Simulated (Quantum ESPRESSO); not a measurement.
# BaZrO3, cubic perovskite type, strained in the (001) plane: a series in biaxial strain in the plane, part 3 of 6

Aim: how the results for BaZrO3, cubic perovskite type, strained in the (001) plane change with biaxial strain in the plane.

Quantum ESPRESSO 7.5; plane-wave DFT, PBE, PseudoDojo norm-conserving pseudopotentials.

So far. Step 2 (Variable-cell relaxation of the reference):  The last row is no step: it is a fresh SCF in the final cell with a new plane-wave basis, +0 meV from the row before. Step 3 (Relaxing cell and ions, -4 %):  The last row is no step: it is a fresh SCF in the final cell with a new plane-wave basis, -0 meV from the row before.

### Step 5. Complex band structure, -4 %

Level of this step: complex band structure by pwcond; plane-wave DFT, PBE, PseudoDojo norm-conserving pseudopotentials (Quantum ESPRESSO).

pwcond with ikind = 0 solves for the decaying states at each energy.

The input, m0.cbs.in:

```
&inputcond
  outdir = './out'
  prefixl = 'm0.scf'
  band_file = 'm0.cbs'
  ikind = 0
  ewind = 4.0
  epsproj = 1e-05
  nz1 = 7
  energy0 = 4.95
  denergy = -0.15
/
3
  0.00000000 0.00000000 1.00000000
  0.50000000 0.00000000 1.00000000
  0.50000000 0.50000000 1.00000000
41
```

Started as:

```console
$ OMP_NUM_THREADS=1 mpirun -n 4 pwcond.x -in m0.cbs.in > m0.cbs.out
```

What it wrote:

```text
[banner, memory and clock lines left out]
Program PWCOND v.7.5 starts

          URL

     ./out/m0.scf.save/

     IMPORTANT: XC functional enforced from input :
     Exchange-correlation= PBE
                           (   1   4   3   4   0   0   0)
     Any further DFT definition will be discarded
     Please, verify this is what you really want

     Check: negative core charge=   -0.000003
     Reading collected, re-writing distributed wavefunctions

===== INPUT FILE containing the left lead =====

     GEOMETRY:

     lattice parameter (alat)  =       7.6711  a.u.
     the volume                =     481.8400 (a.u.)^3
     the cross section         =      58.8453 (a.u.)^2
     l of the unit cell        =       1.0674 (alat)
     number of atoms/cell      =            5
     number of atomic types    =            3

     crystal axes: (cart. coord. in units of alat)
               a(1) = (  1.0000  0.0000  0.0000 )
               a(2) = (  0.0000  1.0000  0.0000 )
               a(3) = (  0.0000  0.0000  1.0674 )

   Cartesian axes

     site n.     atom                  positions (alat units)
          1        Ba     tau(  1)=(  0.0000  0.0000  1.0674  )
          2        O      tau(  2)=(  0.5000  0.5000  1.0674  )
          3        Zr     tau(  3)=(  0.5000  0.5000  0.5337  )
          4        O      tau(  4)=(  0.5000  0.0000  0.5337  )
          5        O      tau(  5)=(  0.0000  0.5000  0.5337  )

     nr1s                      =           45
     nr2s                      =           45
     nr3s                      =           45
     nr1sx                     =           45
     nr2sx                     =           45
     nr3sx                     =           45
     nr1                       =           45
     nr2                       =           45
     nr3                       =           45
     nr1x                      =           45
     nr2x                      =           45
     nr3x                      =           45

 _______________________________
  Radii of nonlocal spheres:

     type       ibeta     ang. mom.          radius (alat units)
       Ba         1         0                    0.2751
       Ba         2         0                    0.2790
       Ba         3         1                    0.2477
       Ba         4         1                    0.2516
       Ba         5         2                    0.2816
       Ba         6         2                    0.2855
       O          1         0                    0.1747
       O          2         0                    0.1760
       O          3         1                    0.1877
       O          4         1                    0.1890
       O          5         2                    0.1656
       Zr         1         0                    0.1968
       Zr         2         0                    0.2034
       Zr         3         1                    0.2008
       Zr         4         1                    0.2034
       Zr         5         2                    0.1981
       Zr         6         2                    0.1981
----- General information -----

----- Complex band structure calculation -----

     nrx                       =           45
     nry                       =           45
     nz1                       =            7

     energy0               =         5.0E+00
     denergy               =        -1.5E-01
     nenergy               =         41
     ecut2d                =         7.2E+01
     ewind                 =         4.0E+00
     epsproj               =         1.0E-05

     number of k_|| points=    3
                       cryst. coord.
        k(    1) = (   0.0000000   0.0000000), wk =   0.3333333
        k(    2) = (   0.5000000   0.0000000), wk =   0.3333333
        k(    3) = (   0.5000000   0.5000000), wk =   0.3333333
----- Information about left lead -----

     nocros                   =           31
     noins                    =           44
     norb                     =          106
     norbf                    =          106
     nrz                      =           45

      iorb      type   ibeta   ang. mom.   m       position (alat)
        1        1       1        0        1   taunew(   1)=(  0.0000  0.0000  0.0000)
        2        1       2        0        1   taunew(   2)=(  0.0000  0.0000  0.0000)
        3        1       3        1        1   taunew(   3)=(  0.0000  0.0000  0.0000)
        4        1       3        1        2   taunew(   4)=(  0.0000  0.0000  0.0000)
        5        1       3        1        3   taunew(   5)=(  0.0000  0.0000  0.0000)
        6        1       4        1        1   taunew(   6)=(  0.0000  0.0000  0.0000)
        7        1       4        1        2   taunew(   7)=(  0.0000  0.0000  0.0000)
        8        1       4        1        3   taunew(   8)=(  0.0000  0.0000  0.0000)
        9        1       5        2        1   taunew(   9)=(  0.0000  0.0000  0.0000)
       10        1       5        2        2   taunew(  10)=(  0.0000  0.0000  0.0000)
       11        1       5        2        3   taunew(  11)=(  0.0000  0.0000  0.0000)
       12        1       5        2        4   taunew(  12)=(  0.0000  0.0000  0.0000)
       13        1       5        2        5   taunew(  13)=(  0.0000  0.0000  0.0000)
       14        1       6        2        1   taunew(  14)=(  0.0000  0.0000  0.0000)
       15        1       6        2        2   taunew(  15)=(  0.0000  0.0000  0.0000)
       16        1       6        2        3   taunew(  16)=(  0.0000  0.0000  0.0000)
       17        1       6        2        4   taunew(  17)=(  0.0000  0.0000  0.0000)
       18        1       6        2        5   taunew(  18)=(  0.0000  0.0000  0.0000)
       19        2       1        0        1   taunew(  19)=(  0.5000  0.5000  0.0000)
       20        2       2        0        1   taunew(  20)=(  0.5000  0.5000  0.0000)
       21        2       3        1        1   taunew(  21)=(  0.5000  0.5000  0.0000)
       22        2       3        1        2   taunew(  22)=(  0.5000  0.5000  0.0000)
       23        2       3        1        3   taunew(  23)=(  0.5000  0.5000  0.0000)
       24        2       4        1        1   taunew(  24)=(  0.5000  0.5000  0.0000)
       25        2       4        1        2   taunew(  25)=(  0.5000  0.5000  0.0000)
       26        2       4        1        3   taunew(  26)=(  0.5000  0.5000  0.0000)
       27        2       5        2        1   taunew(  27)=(  0.5000  0.5000  0.0000)
       28        2       5        2        2   taunew(  28)=(  0.5000  0.5000  0.0000)
       29        2       5        2        3   taunew(  29)=(  0.5000  0.5000  0.0000)
[...]
36        3       3        1        3   taunew(  36)=(  0.5000  0.5000  0.5337)
       37        3       4        1        1   taunew(  37)=(  0.5000  0.5000  0.5337)
       38        3       4        1        2   taunew(  38)=(  0.5000  0.5000  0.5337)
       39        3       4        1        3   taunew(  39)=(  0.5000  0.5000  0.5337)
       40        3       5        2        1   taunew(  40)=(  0.5000  0.5000  0.5337)
       41        3       5        2        2   taunew(  41)=(  0.5000  0.5000  0.5337)
       42        3       5        2        3   taunew(  42)=(  0.5000  0.5000  0.5337)
       43        3       5        2        4   taunew(  43)=(  0.5000  0.5000  0.5337)
       44        3       5        2        5   taunew(  44)=(  0.5000  0.5000  0.5337)
       45        3       6        2        1   taunew(  45)=(  0.5000  0.5000  0.5337)
       46        3       6        2        2   taunew(  46)=(  0.5000  0.5000  0.5337)
       47        3       6        2        3   taunew(  47)=(  0.5000  0.5000  0.5337)
       48        3       6        2        4   taunew(  48)=(  0.5000  0.5000  0.5337)
       49        3       6        2        5   taunew(  49)=(  0.5000  0.5000  0.5337)
       50        2       1        0        1   taunew(  50)=(  0.5000  0.0000  0.5337)
       51        2       2        0        1   taunew(  51)=(  0.5000  0.0000  0.5337)
       52        2       3        1        1   taunew(  52)=(  0.5000  0.0000  0.5337)
       53        2       3        1        2   taunew(  53)=(  0.5000  0.0000  0.5337)
       54        2       3        1        3   taunew(  54)=(  0.5000  0.0000  0.5337)
       55        2       4        1        1   taunew(  55)=(  0.5000  0.0000  0.5337)
       56        2       4        1        2   taunew(  56)=(  0.5000  0.0000  0.5337)
       57        2       4        1        3   taunew(  57)=(  0.5000  0.0000  0.5337)
       58        2       5        2        1   taunew(  58)=(  0.5000  0.0000  0.5337)
       59        2       5        2        2   taunew(  59)=(  0.5000  0.0000  0.5337)
       60        2       5        2        3   taunew(  60)=(  0.5000  0.0000  0.5337)
       61        2       5        2        4   taunew(  61)=(  0.5000  0.0000  0.5337)
       62        2       5        2        5   taunew(  62)=(  0.5000  0.0000  0.5337)
       63        2       1        0        1   taunew(  63)=(  0.0000  0.5000  0.5337)
       64        2       2        0        1   taunew(  64)=(  0.0000  0.5000  0.5337)
       65        2       3        1        1   taunew(  65)=(  0.0000  0.5000  0.5337)
       66        2       3        1        2   taunew(  66)=(  0.0000  0.5000  0.5337)
       67        2       3        1        3   taunew(  67)=(  0.0000  0.5000  0.5337)
       68        2       4        1        1   taunew(  68)=(  0.0000  0.5000  0.5337)
       69        2       4        1        2   taunew(  69)=(  0.0000  0.5000  0.5337)
       70        2       4        1        3   taunew(  70)=(  0.0000  0.5000  0.5337)
       71        2       5        2        1   taunew(  71)=(  0.0000  0.5000  0.5337)
       72        2       5        2        2   taunew(  72)=(  0.0000  0.5000  0.5337)
       73        2       5        2        3   taunew(  73)=(  0.0000  0.5000  0.5337)
       74        2       5        2        4   taunew(  74)=(  0.0000  0.5000  0.5337)
       75        2       5        2        5   taunew(  75)=(  0.0000  0.5000  0.5337)
       76        1       1        0        1   taunew(  76)=(  0.0000  0.0000  1.0674)
       77        1       2        0        1   taunew(  77)=(  0.0000  0.0000  1.0674)
       78        1       3        1        1   taunew(  78)=(  0.0000  0.0000  1.0674)
       79        1       3        1        2   taunew(  79)=(  0.0000  0.0000  1.0674)
       80        1       3        1        3   taunew(  80)=(  0.0000  0.0000  1.0674)
       81        1       4        1        1   taunew(  81)=(  0.0000  0.0000  1.0674)
       82        1       4        1        2   taunew(  82)=(  0.0000  0.0000  1.0674)
       83        1       4        1        3   taunew(  83)=(  0.0000  0.0000  1.0674)
       84        1       5        2        1   taunew(  84)=(  0.0000  0.0000  1.0674)
       85        1       5        2        2   taunew(  85)=(  0.0000  0.0000  1.0674)
       86        1       5        2        3   taunew(  86)=(  0.0000  0.0000  1.0674)
       87        1       5        2        4   taunew(  87)=(  0.0000  0.0000  1.0674)
       88        1       5        2        5   taunew(  88)=(  0.0000  0.0000  1.0674)
       89        1       6        2        1   taunew(  89)=(  0.0000  0.0000  1.0674)
       90        1       6        2        2   taunew(  90)=(  0.0000  0.0000  1.0674)
       91        1       6        2        3   taunew(  91)=(  0.0000  0.0000  1.0674)
       92        1       6        2        4   taunew(  92)=(  0.0000  0.0000  1.0674)
       93        1       6        2        5   taunew(  93)=(  0.0000  0.0000  1.0674)
       94        2       1        0        1   taunew(  94)=(  0.5000  0.5000  1.0674)
       95        2       2        0        1   taunew(  95)=(  0.5000  0.5000  1.0674)
       96        2       3        1        1   taunew(  96)=(  0.5000  0.5000  1.0674)
       97        2       3        1        2   taunew(  97)=(  0.5000  0.5000  1.0674)
       98        2       3        1        3   taunew(  98)=(  0.5000  0.5000  1.0674)
       99        2       4        1        1   taunew(  99)=(  0.5000  0.5000  1.0674)
      100        2       4        1        2   taunew( 100)=(  0.5000  0.5000  1.0674)
      101        2       4        1        3   taunew( 101)=(  0.5000  0.5000  1.0674)
      102        2       5        2        1   taunew( 102)=(  0.5000  0.5000  1.0674)
      103        2       5        2        2   taunew( 103)=(  0.5000  0.5000  1.0674)
      104        2       5        2        3   taunew( 104)=(  0.5000  0.5000  1.0674)
      105        2       5        2        4   taunew( 105)=(  0.5000  0.5000  1.0674)
      106        2       5        2        5   taunew( 106)=(  0.5000  0.5000  1.0674)
 ngper, shell number =          341          47
 ngper, n2d =          341         137
---  E-Ef =    4.9500000  k =    0.0000000   0.0000000
---  ie =          1  ik =          1
 Nchannels of the left tip =            3
 Right moving states:
   k1(2pi/a)   k2(2pi/a)   E-Ef (eV)
   0.2045492   0.0000000   4.9500000
   0.3687206  -0.0000000   4.9500000
   0.3687206  -0.0000000   4.9500000
 Left moving states:
   k1(2pi/a)   k2(2pi/a)   E-Ef (eV)
  -0.2045492   0.0000000   4.9500000
  -0.3687206  -0.0000000   4.9500000
  -0.3687206  -0.0000000   4.9500000

---  E-Ef =    4.8000000  k =    0.0000000   0.0000000
---  ie =          2  ik =          1
 Nchannels of the left tip =            3
 Right moving states:
   k1(2pi/a)   k2(2pi/a)   E-Ef (eV)
   0.1706450   0.0000000   4.8000000
   0.3432469  -0.0000000   4.8000000
   0.3432469  -0.0000000   4.8000000
 Left moving states:
   k1(2pi/a)   k2(2pi/a)   E-Ef (eV)
  -0.1706450   0.0000000   4.8000000
  -0.3432469  -0.0000000   4.8000000
  -0.3432469  -0.0000000   4.8000000
[... further energies and points left out ...]
---  E-Ef =   -0.9000000  k =    0.5000000   0.5000000
---  ie =         40  ik =          3
 Nchannels of the left tip =            0
 Right moving states:
   k1(2pi/a)   k2(2pi/a)   E-Ef (eV)
 Left moving states:
   k1(2pi/a)   k2(2pi/a)   E-Ef (eV)

---  E-Ef =   -1.0500000  k =    0.5000000   0.5000000
---  ie =         41  ik =          3
 Nchannels of the left tip =            1
 Right moving states:
   k1(2pi/a)   k2(2pi/a)   E-Ef (eV)
  -0.0618421   0.0000000  -1.0500000
 Left moving states:
   k1(2pi/a)   k2(2pi/a)   E-Ef (eV)
   0.0618421   0.0000000  -1.0500000

Note: The following floating-point exceptions are signalling: IEEE_UNDERFLOW_FLAG
Note: The following floating-point exceptions are signalling: IEEE_UNDERFLOW_FLAG
Note: The following floating-point exceptions are signalling: IEEE_UNDERFLOW_FLAG
Note: The following floating-point exceptions are signalling: IEEE_UNDERFLOW_FLAG
```

Elapsed: 2.8 min, on 4 MPI ranks of Arm Neoverse V1, shared host; peak memory 0.28 GiB.

K across = (0, 0) in the cell's reciprocal vectors; values within 0.0025 1/Å of each other count once, columns are sorted by size at each energy, a dash where no further value was kept. The Im kz of the slowest decaying states by energy, zero at the highest filled level of the SCF mesh:

```
energy (eV)  decay 1 (Å⁻¹)  decay 2 (Å⁻¹)  decay 3 (Å⁻¹)
      -1.05          0.227          0.319          0.371
      -0.90          0.073          0.291           0.35
      -0.75          0.206          0.335          0.375
      -0.60          0.267          0.368          0.397
      -0.45           0.31          0.393          0.415
      -0.30          0.051          0.347          0.352
      -0.15          0.112          0.385           0.43
       0.00          0.146          0.187          0.429
       0.15          0.172          0.279          0.453
       0.30          0.192          0.313          0.462
       0.45          0.209          0.329          0.468
       0.60          0.224          0.339          0.473
       0.75          0.236          0.343          0.476
       0.90          0.247          0.345          0.478
       1.05          0.256          0.344          0.478
       1.20          0.264          0.341          0.478
       1.35          0.271          0.336          0.476
       1.50          0.277           0.33          0.473
       1.65          0.283          0.321          0.469
       1.80          0.287          0.311          0.465
       2.10          0.284          0.294          0.452
       2.25          0.268          0.297          0.444
       2.40          0.248          0.299          0.435
       2.55          0.225            0.3          0.425
       2.70          0.196            0.3          0.413
       2.85          0.161          0.301          0.401
       3.00           0.11            0.3          0.386
       3.15          0.299           0.37          0.408
       3.30          0.277          0.297          0.353
       3.45          0.295          0.333          0.414
       3.60          0.292           0.31          0.398
       3.75          0.033          0.284          0.289
       4.05          0.215          0.279          0.339
       4.20          0.166          0.273          0.313
       4.35          0.087          0.267          0.284
       4.50          0.249          0.259          0.452
       4.65          0.207           0.25          0.469
       4.80          0.149           0.24          0.469
       4.95          0.023          0.228          0.455
```

K across = (1/2, 0) in the cell's reciprocal vectors; values within 0.0025 1/Å of each other count once, columns are sorted by size at each energy, a dash where no further value was kept. Table of Im kz of the slowest decaying states by energy, zero at the highest filled level of the SCF mesh:

| energy (eV) | decay 1 (Å⁻¹) | decay 2 (Å⁻¹) | decay 3 (Å⁻¹) |
| --- | --- | --- | --- |
| -1.05 | 0.185 | 0.445 | 0.555 |
| -0.75 | 0.231 | 0.338 | 0.488 |
| -0.45 | 0.091 | 0.145 | 0.33 |
| -0.15 | 0.163 | 0.169 | 0.187 |
| 0.00 | 0.193 | 0.269 | 0.333 |
| 0.15 | 0.213 | 0.317 | 0.405 |
| 0.45 | 0.244 | 0.364 | 0.497 |
| 0.60 | 0.256 | 0.376 | 0.543 |
| 0.90 | 0.277 | 0.389 | 0.565 |
| 1.20 | 0.293 | 0.391 | 0.579 |
| 1.50 | 0.306 | 0.386 | 0.59 |
| 1.80 | 0.315 | 0.374 | 0.596 |
| 2.10 | 0.323 | 0.356 | 0.599 |
| 2.40 | 0.328 | 0.331 | 0.596 |
| 2.70 | 0.299 | 0.331 | 0.592 |
| 3.00 | 0.254 | 0.333 | 0.585 |
| 3.30 | 0.191 | 0.333 | 0.577 |
| 3.45 | 0.144 | 0.332 | 0.573 |
| 3.75 | 0.33 | 0.562 | 0.565 |
| 4.05 | 0.325 | 0.548 | 0.551 |
| 4.35 | 0.319 | 0.528 | 0.537 |
| 4.65 | 0.311 | 0.505 | 0.508 |
| 4.95 | 0.301 | 0.467 | 0.476 |

K across = (1/2, 1/2) in the cell's reciprocal vectors; values within 0.0025 1/Å of each other count once, columns are sorted by size at each energy, a dash where no further value was kept. Table of Im kz of the slowest decaying states by energy, zero at the highest filled level of the SCF mesh:

```csv
energy (eV),decay 1 (Å⁻¹),decay 2 (Å⁻¹),decay 3 (Å⁻¹)
-1.05,0.485,0.517,1.06
-0.90,0.054,0.384,0.498
-0.60,0.15,0.522,0.708
-0.45,0.178,0.533,0.74
-0.15,0.219,0.553,0.782
0.00,0.145,0.235,0.562
0.15,0.224,0.249,0.498
0.45,0.272,0.307,0.586
0.60,0.282,0.334,0.594
0.75,0.291,0.356,0.6
1.05,0.306,0.388,0.613
1.20,0.313,0.4,0.619
1.50,0.324,0.419,0.63
1.65,0.328,0.425,0.635
1.80,0.332,0.431,0.639
2.10,0.339,0.439,0.648
2.25,0.341,0.441,0.652
2.40,0.343,0.442,0.656
2.70,0.346,0.442,0.663
2.85,0.347,0.44,0.666
3.15,0.347,0.435,0.672
3.30,0.347,0.431,0.674
3.45,0.346,0.426,0.676
3.75,0.343,0.414,0.68
3.90,0.34,0.406,0.682
4.05,0.338,0.398,0.683
4.35,0.331,0.377,0.669
4.50,0.327,0.365,0.648
4.80,0.316,0.337,0.601
4.95,0.31,0.32,0.574
```

[end of part 3 of 6]

[Logs are printed without paths, hosts, clocks, repeated set-up lines and the standing remarks that a program may print on its own settings, such as how far it seeks lower states.]

[Hosts, paths, dates, database ids (printed as entryN), source tags and the programs' standing remarks are cut or masked in the printed files.]

[Maps of the electrostatic potential energy from the unnamed code leave out the sawtooth potential of an applied field or a dipole correction, so their vacuum need not be flat; planar profiles and work functions include it.]
